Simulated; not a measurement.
# ZrN/GaN/HfB2: conductance against the thickness of the layer, part 4 of 6

Wanted: T(E), the conductance and its decay constant for ZrN/GaN/HfB2. The lower electrode is ZrN rock salt(111), the upper one HfB2 AlB2(0001); the barrier is GaN wurtzite(0001) (whole bilayers). In the first transport cell, after relaxation, the nearest pair of electrode and barrier is Zr–N at 2.49 Å, at a slant, at the lower face and Hf–Ga at 2.96 Å, at a slant, at the upper one. All share a net of side 3.236 Å, which strains the lower electrode by -0.5 %, the upper one by +2.7 % and the barrier by +0.5 %, against typed lattice constants near PBE's. The first steps treat the bulk electrodes alone.

PBE DFT, plane waves, PAW files (the session's first sound run).

So far, transmission at the Fermi level (a spin, zone mean): step 5 (T(E) of the junction) 0.0191. Also channels of the lower lead: step 5 1.38.

## (6) Conductance, atomic planes in the barrier 4, gap between the electrodes 7.39 Å

Level of this step: PBE DFT, plane waves, PAW files; ballistic transmission by layer matching between semi-infinite leads.

System of this step: ZrN/GaN/HfB2. The cell holds 41 atoms: 8 Zr, 9 N, 2 Ga, 8 Hf and 14 B. Its edges and angles: a = 3.236 Å, b = 3.236 Å, c = 63.869 Å, α = 90.0°, β = 90.0°, γ = 120.0°. Regions: left electrode, 15 atoms (8 Zr and 7 N); barrier, 4 atoms (2 N and 2 Ga); right electrode, 22 atoms (8 Hf and 14 B). Vacuum lies along c.

The conductance needs T(E) within ten thermal energies of the Fermi level, on steps under 1.5 kT, and a finer mesh (30×30), since the current can rest on few wavevectors.

input.yaml

```yaml
crystal:
  lattice:
    - [3.236, 0.0, 0.0]
    - [-1.618, 2.8024582066, 0.0]
    - [0.0, 0.0, 63.8686675251]
  atoms:
    - { symbol: Zr, position: [0.33333333, 0.66666667, 0.1095999067] }
    - { symbol: "N", position: [0.66666667, 0.33333333, 0.1304347054] }
    - { symbol: Zr, position: [0.0, 0.0, 0.151269504] }
    - { symbol: "N", position: [0.33333333, 0.66666667, 0.1721043027] }
    - { symbol: Zr, position: [0.66666667, 0.33333333, 0.1929391014] }
    - { symbol: "N", position: [0.0, 0.0, 0.2137739001] }
    - { symbol: Zr, position: [0.33333333, 0.66666667, 0.2346086988] }
    - { symbol: "N", position: [0.66666667, 0.33333333, 0.2554434975] }
    - { symbol: Zr, position: [0.0, 0.0, 0.2762782962] }
    - { symbol: "N", position: [0.33333333, 0.66666667, 0.2971130949] }
    - { symbol: Zr, position: [0.66666667, 0.33333333, 0.3179478936] }
    - { symbol: "N", position: [0.0, 0.0, 0.3387826922] }
    - { symbol: Zr, position: [0.33333333, 0.66666667, 0.3596174909] }
    - { symbol: "N", position: [0.66666667, 0.33333333, 0.3804522896] }
    - { symbol: Zr, position: [0.0, 0.0, 0.3992424079] }
    - { symbol: "N", position: [0.33333333, 0.66666667, 0.4249251147] }
    - { symbol: Ga, position: [0.66666667, 0.33333333, 0.4372616476] }
    - { symbol: "N", position: [0.66666667, 0.33333333, 0.4674501286] }
    - { symbol: Ga, position: [0.33333333, 0.66666667, 0.4790762872] }
    - { symbol: Hf, position: [0.66666667, 0.33333333, 0.515002659] }
    - { symbol: B, position: [0.0, 0.0, 0.5408911797] }
    - { symbol: B, position: [0.33333333, 0.66666667, 0.5408911797] }
    - { symbol: Hf, position: [0.66666667, 0.33333333, 0.5677764808] }
    - { symbol: B, position: [0.0, 0.0, 0.5946617818] }
    - { symbol: B, position: [0.33333333, 0.66666667, 0.5946617818] }
    - { symbol: Hf, position: [0.66666667, 0.33333333, 0.6215470829] }
    - { symbol: B, position: [0.0, 0.0, 0.6484323839] }
    - { symbol: B, position: [0.33333333, 0.66666667, 0.6484323839] }
    - { symbol: Hf, position: [0.66666667, 0.33333333, 0.675317685] }
    - { symbol: B, position: [0.0, 0.0, 0.702202986] }
    - { symbol: B, position: [0.33333333, 0.66666667, 0.702202986] }
    - { symbol: Hf, position: [0.66666667, 0.33333333, 0.7290882871] }
    - { symbol: B, position: [0.0, 0.0, 0.7559735881] }
    - { symbol: B, position: [0.33333333, 0.66666667, 0.7559735881] }
    - { symbol: Hf, position: [0.66666667, 0.33333333, 0.7828588891] }
    - { symbol: B, position: [0.0, 0.0, 0.8097441902] }
    - { symbol: B, position: [0.33333333, 0.66666667, 0.8097441902] }
    - { symbol: Hf, position: [0.66666667, 0.33333333, 0.8366294912] }
    - { symbol: B, position: [0.0, 0.0, 0.8635147923] }
    - { symbol: B, position: [0.33333333, 0.66666667, 0.8635147923] }
    - { symbol: Hf, position: [0.66666667, 0.33333333, 0.8904000933] }
kpoints:
  mp_grid: { grid: [12, 12, 1] }
scf:
  occupations: { method: fermi_dirac, width: 0.1 }
  max_iter: 150
hamiltonian:
  xc: pbe
output:
  transmission:
    kmesh: [30, 30]
    e_range: [-0.26, 0.27]
    de: 0.0375
    leads: [[6, 8], [29, 32]]
```

Started as:

```
$ dft run input.yaml --threads 4 --pin off --max-ram 10240MiB --backend cpu --events-out ev --progress --plain --runs-dir out
```

Numbers of over 12 decimals in the logs are rounded to 6 here.

Output:

```text
[...]
Crystal: 41 atoms, lattice volume = 579.209 Å³
Basis set: ecut = 420 eV, 11553 PW (Γ)
Bands: 251, of which v1, the nominal top of the filled ones, is band 209 counted from 1 (208 counted from 0)
Symmetry: 6 space group operations
[...]
k-points: 19 of 144 (time reversal used)
[...]
SCF iter   1: F=—  HF=-172491.343222 eV  |F-HF|=—  |Δ(HF+E_count)|=         —  Δρ=7.50e-3  dr2=2.79e1  ethr=1.77e-3  ⟨swp⟩=6.9  Hψ=20150  notcnv=0  defer=79
[...]
SCF iter  11: F=-172491.061064 eV  HF=-172491.061064 eV  |F-HF|=2.90e-8  |Δ(HF+E_count)|=   3.43e-9  Δρ=1.42e-6  dr2=4.35e-8  ethr=2.40e-11  ⟨swp⟩=16.2  Hψ=19616  notcnv=0
SCF 1 converged in 11 iterations: F = -172491.061064 eV  dr2 = 4.35e-8
[...]
transmission: 441 of 4368 steps passed
transmission: 881 of 4368 steps passed
[...]
transmission: 4368 of 4368 steps passed
SCF converged after 11 iterations
Free energy (F): -172491.061064 eV
[...]
Internal energy: -172490.700394 eV  (E = F + TS)
E sigma→0 (E₀):  -172490.880729 eV
Entropy (-TS):   -0.360670 eV (-8.797 meV/atom)
Fermi energy:    14.036534 eV
[...]
--- Band table (eV; the first three rows and the last of 19) ---
  k-point 0: bands = [... 205 lower, 13.9387, 13.9387, 14.0013, 14.0013, 14.1211, 14.2385, 14.2501, 14.2501, ... 38 higher]
  k-point 1: bands = [... 205 lower, 13.8875, 14.0916, 14.1121, 14.1676, 14.2288, 14.2457, 14.3825, 14.4338, ... 38 higher]
  k-point 2: bands = [... 205 lower, 13.4561, 13.6851, 13.8511, 13.9863, 14.1332, 14.3701, 14.3772, 14.5748, ... 38 higher]
  k-point 18: bands = [... 205 lower, 14.2297, 14.2298, 14.3360, 14.5697, 14.5768, 14.7967, 14.8053, 14.8606, ... 38 higher]
--- Transmission ---
  basis      : 85 plane waves across, 48 finite elements along
  points     : 91, standing for a mesh of 30 x 30
  filling    : by the input's occupations and mesh, since the crystals that have channels conduct as metals do. If one of these is a semiconductor, that mesh has misplaced its level
[...]
filled         : 13.9 meV under the level at which it is neutral
    channels       : 1.353333e0 a spin
    conductance    : 1.1606e15 S/m² at 300 K; may be off by some 0.0 % by where its bands' edges are placed, 2.7 % from the k-mesh, 0.6 % from the distance to neutral
    slowest decay  : 0.0943 /Å at (0.3333, 0.3000)
[...]
filled         : 58.9 meV under the level at which it is neutral
    channels       : 2.966667e-1 a spin
[...]
slowest decay  : 0.0362 /Å at (0.1333, 0.1000)
  junction   : crystal 0 to crystal 1, 17.49 to 44.69 Å
    transmission   : 2.211445e-2 a spin
    conductance    : 1.8048e13 S/m² at 300 K (1.2633e13 on every other point, 1.8691e13 on every other energy)
    error estimate : 3.6 % from the energy spacing and 0.8 % from band edges of the leads and from resonances (wavevectors taken as independent; lower de), 30.9 % from the k-mesh, 38.3 % from the steps of its leads' Hamiltonians or their offsets (lay more layers), 8.4 % from the distance to neutral
    resistance     : 5.3009e-2 Ω µm² beyond half of each lead's own
```

The job ended after 5.8 min (4 threads of Arm Neoverse V1, shared host; peak memory 4.2 GiB; 22 min of CPU time).

This step gave:

| Property | Result |
| --- | --- |
| free energy | -172491.0611 eV |
| Fermi energy | 14.04 eV |
| transmission at the Fermi level (a spin, zone mean) | 0.02211 |
| channels of the lower lead | 1.353 |
| channels of the upper lead | 0.2967 |
| potential step in the lower lead | 26.2 meV |
| ballistic conductance of the lower lead | 1.16e15 S/m² |
| potential step in the upper lead | 39.3 meV |
| ballistic conductance of the upper lead | 2.54e14 S/m² |
| junction conductance | 1.80e13 S/m² |
| error estimates by source, in the log's order | 3.6, 0.8, 30.9, 38.3, 8.4 % |
| resistance-area product beyond the leads | 0.05301 Ω um² |

One spin. Transmission, zone mean against energy, zero at the Fermi level:

```csv
energy (eV),"transmission, zone mean"
-0.260,0.0102
-0.223,0.00932
-0.185,0.0174
-0.147,0.0127
-0.110,0.0139
-0.072,0.0157
-0.035,0.0179
0.003,0.0221
0.040,0.0217
0.077,0.0218
0.115,0.0265
0.152,0.0288
0.190,0.0328
0.228,0.0285
0.265,0.0339
```

One spin. Table of open channels, zone mean by energy, zero at the Fermi level:

```
energy (eV)  lower lead  upper lead
     -0.260        1.21       0.174
     -0.223        1.25       0.181
     -0.185        1.27       0.221
     -0.147        1.28       0.261
     -0.110        1.29       0.263
     -0.072        1.31       0.283
     -0.035        1.35       0.297
      0.003        1.35       0.297
      0.040        1.37       0.297
      0.077        1.41        0.31
      0.115        1.42       0.357
      0.152        1.41       0.403
      0.190        1.45       0.457
      0.228        1.47       0.443
      0.265        1.51       0.457
```

Transmission over k1 and k2. At 0.0025 eV from the Fermi level.

Ten even steps from '0' (0.000) to '9' (0.758), each cell a mean:
```
000000000000000000000000000000
000000000100000000000000000000
000000000110000000000000000000
000000000010000000000000000000
000000000001000000000000000000
000000000000000000000000000000
000010000000000000001100000000
000000200000000000011000000000
000000000000234100000000000000
000000000000436542000000000000
000000000000229982100000000000
000000000000034783400000000000
000000000000002243200000000000
000000000010000001000000100000
000000000111000000000000111000
000000000000000000000000000000
000000000000000000010000000000
000000000000000000011000000000
000000000000000000001100000000
000000000000000000000100000000
000000000000000000000000000000
000000000000000000000000000000
```
Columns: k1 (b1) from -0.5 to 0.467; rows upwards: k2 (b2) from -0.5 to 0.467.

G = 1.8e13 S/m² (1/G = 0.0554 Ω µm²). The largest error estimate is 38 %, from the leads' potential steps. In the worse lead the potential repeats within 39 meV, which the program flags as too much for a lead, so G carries that doubt. By hand, Landauer's formula with T at one energy: G = (e²/h) ΣT / A = 3.874e-5 S × 0.0442 / 9.069 Å² = 1.9e13 S/m², with T summed over both spins. The printed value averages T over the Fermi window and is 0.96 times this.

## (7) Conductance, 45 atoms

System of this step: ZrN/GaN/HfB2. The cell holds 45 atoms: 8 Zr, 11 N, 4 Ga, 8 Hf and 14 B. Cell: a = 3.236 Å, b = 3.236 Å, c = 69.122 Å, α = 90.0°, β = 90.0°, γ = 120.0°. Regions: left electrode, 15 atoms (8 Zr and 7 N); barrier, 8 atoms (4 N and 4 Ga); right electrode, 22 atoms (8 Hf and 14 B). Vacuum lies along c.

Barrier layers are added or taken out in the middle, and the relaxed faces stay.

input.yaml

```yaml
crystal:
  lattice:
    - [3.236, 0.0, 0.0]
    - [-1.618, 2.8024582066, 0.0]
    - [0.0, 0.0, 69.1216980951]
  atoms:
    - { symbol: Zr, position: [0.33333333, 0.66666667, 0.1012706602] }
    - { symbol: "N", position: [0.66666667, 0.33333333, 0.12052208] }
    - { symbol: Zr, position: [0.0, 0.0, 0.1397734999] }
    - { symbol: "N", position: [0.33333333, 0.66666667, 0.1590249197] }
    - { symbol: Zr, position: [0.66666667, 0.33333333, 0.1782763396] }
    - { symbol: "N", position: [0.0, 0.0, 0.1975277594] }
    - { symbol: Zr, position: [0.33333333, 0.66666667, 0.2167791793] }
    - { symbol: "N", position: [0.66666667, 0.33333333, 0.2360305991] }
    - { symbol: Zr, position: [0.0, 0.0, 0.255282019] }
    - { symbol: "N", position: [0.33333333, 0.66666667, 0.2745334388] }
    - { symbol: Zr, position: [0.66666667, 0.33333333, 0.2937848586] }
    - { symbol: "N", position: [0.0, 0.0, 0.3130362785] }
    - { symbol: Zr, position: [0.33333333, 0.66666667, 0.3322876983] }
    - { symbol: "N", position: [0.66666667, 0.33333333, 0.3515391182] }
    - { symbol: Zr, position: [0.0, 0.0, 0.3689012468] }
    - { symbol: "N", position: [0.33333333, 0.66666667, 0.3926321491] }
    - { symbol: Ga, position: [0.66666667, 0.33333333, 0.4040311445] }
    - { symbol: "N", position: [0.66666667, 0.33333333, 0.4319253964] }
    - { symbol: Ga, position: [0.33333333, 0.66666667, 0.4419826577] }
    - { symbol: "N", position: [0.33333333, 0.66666667, 0.4699597099] }
    - { symbol: Ga, position: [0.66666667, 0.33333333, 0.4799936732] }
    - { symbol: "N", position: [0.66666667, 0.33333333, 0.5079222355] }
    - { symbol: Ga, position: [0.33333333, 0.66666667, 0.5186648428] }
    - { symbol: Hf, position: [0.66666667, 0.33333333, 0.5518609239] }
    - { symbol: B, position: [0.0, 0.0, 0.5757819989] }
    - { symbol: B, position: [0.33333333, 0.66666667, 0.5757819989] }
    - { symbol: Hf, position: [0.66666667, 0.33333333, 0.600624102] }
    - { symbol: B, position: [0.0, 0.0, 0.6254662052] }
    - { symbol: B, position: [0.33333333, 0.66666667, 0.6254662052] }
    - { symbol: Hf, position: [0.66666667, 0.33333333, 0.6503083083] }
    - { symbol: B, position: [0.0, 0.0, 0.6751504115] }
    - { symbol: B, position: [0.33333333, 0.66666667, 0.6751504115] }
    - { symbol: Hf, position: [0.66666667, 0.33333333, 0.6999925146] }
    - { symbol: B, position: [0.0, 0.0, 0.7248346178] }
    - { symbol: B, position: [0.33333333, 0.66666667, 0.7248346178] }
    - { symbol: Hf, position: [0.66666667, 0.33333333, 0.7496767209] }
    - { symbol: B, position: [0.0, 0.0, 0.7745188241] }
    - { symbol: B, position: [0.33333333, 0.66666667, 0.7745188241] }
    - { symbol: Hf, position: [0.66666667, 0.33333333, 0.7993609272] }
    - { symbol: B, position: [0.0, 0.0, 0.8242030304] }
    - { symbol: B, position: [0.33333333, 0.66666667, 0.8242030304] }
    - { symbol: Hf, position: [0.66666667, 0.33333333, 0.8490451335] }
    - { symbol: B, position: [0.0, 0.0, 0.8738872367] }
    - { symbol: B, position: [0.33333333, 0.66666667, 0.8738872367] }
    - { symbol: Hf, position: [0.66666667, 0.33333333, 0.8987293398] }
kpoints:
  mp_grid: { grid: [12, 12, 1] }
scf:
  occupations: { method: fermi_dirac, width: 0.1 }
  max_iter: 150
hamiltonian:
  xc: pbe
output:
  transmission:
    kmesh: [30, 30]
    e_range: [-0.26, 0.27]
    de: 0.0375
    leads: [[6, 8], [33, 36]]
```

Output:

```text
[...]
Crystal: 45 atoms, lattice volume = 626.848 Å³
Basis set: ecut = 420 eV, 12483 PW (Γ)
Bands: 272, of which v1, the nominal top of the filled ones, is band 227 counted from 1 (226 counted from 0)
Symmetry: 6 space group operations
[...]
k-points: 19 of 144 (time reversal used)
[...]
SCF iter   1: F=—  HF=-180827.058411 eV  |F-HF|=—  |Δ(HF+E_count)|=         —  Δρ=7.19e-3  dr2=2.39e1  ethr=1.77e-3  ⟨swp⟩=6.9  Hψ=21744  notcnv=0  defer=92
[...]
SCF iter  11: F=-180826.764595 eV  HF=-180826.764595 eV  |F-HF|=3.08e-8  |Δ(HF+E_count)|=   2.64e-8  Δρ=1.56e-6  dr2=4.82e-8  ethr=2.21e-11  ⟨swp⟩=16.2  Hψ=21591  notcnv=0
SCF 1 converged in 11 iterations: F = -180826.764595 eV  dr2 = 4.82e-8
[...]
transmission: 486 of 4823 steps passed
transmission: 967 of 4823 steps passed
[...]
transmission: 4823 of 4823 steps passed
SCF converged after 11 iterations
Free energy (F): -180826.764595 eV
[...]
Internal energy: -180826.396360 eV  (E = F + TS)
E sigma→0 (E₀):  -180826.580478 eV
Entropy (-TS):   -0.368235 eV (-8.183 meV/atom)
Fermi energy:    13.811457 eV
[...]
--- Band table (eV; the first three rows and the last of 19) ---
  k-point 0: bands = [... 223 lower, 13.7131, 13.7131, 13.7852, 13.7852, 13.8472, 13.9726, 14.0409, 14.0409, ... 41 higher]
  k-point 1: bands = [... 223 lower, 13.6616, 13.7774, 13.8862, 13.9245, 13.9616, 14.0156, 14.0541, 14.2028, ... 41 higher]
  k-point 2: bands = [... 223 lower, 13.2263, 13.5555, 13.6259, 13.7141, 13.8602, 14.1410, 14.1439, 14.3236, ... 41 higher]
  k-point 18: bands = [... 223 lower, 14.0045, 14.0045, 14.1146, 14.3285, 14.3510, 14.5661, 14.5817, 14.6356, ... 41 higher]
--- Transmission ---
  basis      : 85 plane waves across, 53 finite elements along
  points     : 91, standing for a mesh of 30 x 30
[...]
filled         : 14.4 meV under the level at which it is neutral
    channels       : 1.353333e0 a spin
[...]
slowest decay  : 0.0947 /Å at (0.3333, 0.3000)
[...]
filled         : 61.6 meV under the level at which it is neutral
    channels       : 2.966667e-1 a spin
[...]
slowest decay  : 0.0367 /Å at (0.1333, 0.1000)
  junction   : crystal 0 to crystal 1, 17.49 to 49.94 Å
    transmission   : 9.243193e-3 a spin
[...]
resistance     : 1.1343e-1 Ω µm² beyond half of each lead's own
```

Run time: 6.9 min. Hardware: 4 threads; peak memory 4.8 GiB.

Numbers from this step:

| Quantity | Value |
| --- | --- |
| free energy | -180826.7646 eV |
| Fermi energy | 13.81 eV |
| transmission at the Fermi level (a spin, zone mean) | 0.009243 |
| potential step in the lower lead | 25.7 meV |
| potential step in the upper lead | 37.7 meV |
| junction conductance | 8.63e12 S/m² |
| error estimates by source, in the log's order | 1.5, 1.2, 49.7, 78.8, 5.7 % |
| resistance-area product beyond the leads | 0.1134 Ω um² |

One spin. The transmission, zone mean by energy, zero at the Fermi level:

```csv
energy (eV),"transmission, zone mean"
-0.260,0.0181
-0.223,0.0152
-0.185,0.0126
-0.147,0.0158
-0.110,0.0220
-0.072,0.0125
-0.035,0.00704
0.003,0.00924
0.040,0.0140
0.077,0.00866
0.115,0.00649
0.152,0.00559
0.190,0.00486
0.228,0.00677
0.265,0.00381
```

One spin. Open channels, zone mean against energy, zero at the Fermi level:

```
energy (eV)  lower lead  upper lead
     -0.260        1.21       0.174
     -0.223        1.25       0.181
     -0.185        1.27       0.221
     -0.147        1.28       0.261
     -0.110        1.29       0.263
     -0.072        1.31       0.257
     -0.035        1.35       0.297
      0.003        1.35       0.297
      0.040        1.37       0.297
      0.077        1.41        0.31
      0.115        1.42       0.357
      0.152        1.41       0.403
      0.190        1.45       0.457
      0.228        1.47       0.443
      0.265        1.51       0.457
```

Transmission over k1 and k2. At 0.0025 eV from the Fermi level; zeros and values more than six decades under the largest are shown at that floor.

log10 of the mean of each cell; the least values stand at a floor. Values, 12 rows by 16 columns:
```
-6.6 -6.6 -6.6 -4.5 -3.4 -3.7 -6.6 -6.6 -6.6 -6.6 -6.1 -5.7 -6.6 -5.8 -5.9 -6.6
-5.4 -6.6 -6.6 -6.6 -4.1 -3.5 -6.6 -6.6 -6.6 -6.6 -5.5 -5.4 -6.6 -6.6 -6.6 -5.6
-4.0 -4.1 -6.6 -6.6 -6.6 -3.9 -3.7 -6.6 -6.6 -6.6 -6.6 -3.8 -4.7 -6.6 -6.6 -6.6
-3.9 -3.4 -3.5 -4.1 -6.6 -6.6 -3.5 -6.6 -6.6 -6.6 -3.8 -3.3 -3.8 -4.8 -5.9 -5.6
-6.6 -6.6 -6.6 -3.8 -3.7 -2.2 -1.1 -0.8 -1.1 -1.6 -3.5 -4.6 -6.6 -6.6 -6.6 -6.6
-6.6 -6.6 -6.6 -6.6 -6.6 -2.2 -0.9 -0.7 -0.7 -0.8 -2.1 -6.6 -6.6 -6.6 -6.6 -6.6
-6.6 -6.6 -6.6 -6.6 -6.6 -6.6 -2.0 -0.8 -0.7 -0.7 -1.2 -3.8 -6.6 -6.6 -6.6 -6.6
-5.3 -6.5 -5.4 -5.8 -4.3 -3.6 -3.4 -6.6 -1.5 -1.1 -2.5 -3.8 -3.6 -3.8 -4.0 -6.6
-4.7 -6.3 -6.0 -4.3 -3.4 -3.4 -6.6 -6.6 -6.6 -3.6 -3.7 -6.6 -6.6 -4.5 -3.5 -3.4
-4.6 -6.6 -6.6 -6.6 -4.7 -4.4 -6.6 -6.6 -6.6 -6.6 -3.6 -4.4 -6.6 -6.6 -6.6 -4.5
-6.0 -6.2 -6.6 -6.6 -6.6 -5.8 -6.6 -6.6 -6.6 -6.6 -4.1 -3.3 -4.5 -6.6 -6.6 -6.6
-6.6 -6.6 -5.3 -4.7 -5.1 -4.8 -6.6 -6.6 -6.6 -6.6 -5.6 -3.6 -3.8 -4.8 -6.6 -6.6
```
Columns: k1 (b1) from -0.5 to 0.467; rows upwards: k2 (b2) from -0.5 to 0.467.

G = 8.6e12 S/m² (1/G = 0.116 Ω µm²), 0.48 times the step before of this kind. The largest error estimate is 79 %, from the leads' potential steps. In the worse lead the potential repeats within 38 meV, which the program flags as too much for a lead, so G carries that doubt.

(Part 4 of 6 ends here.)

[Logs are printed without paths, hosts, clocks, repeated set-up lines and the standing remarks that a program may print on its own settings, such as how far it seeks lower states.]

[Hosts, paths, dates, database ids (printed as entryN), source tags and the programs' standing remarks are cut or masked in the printed files.]
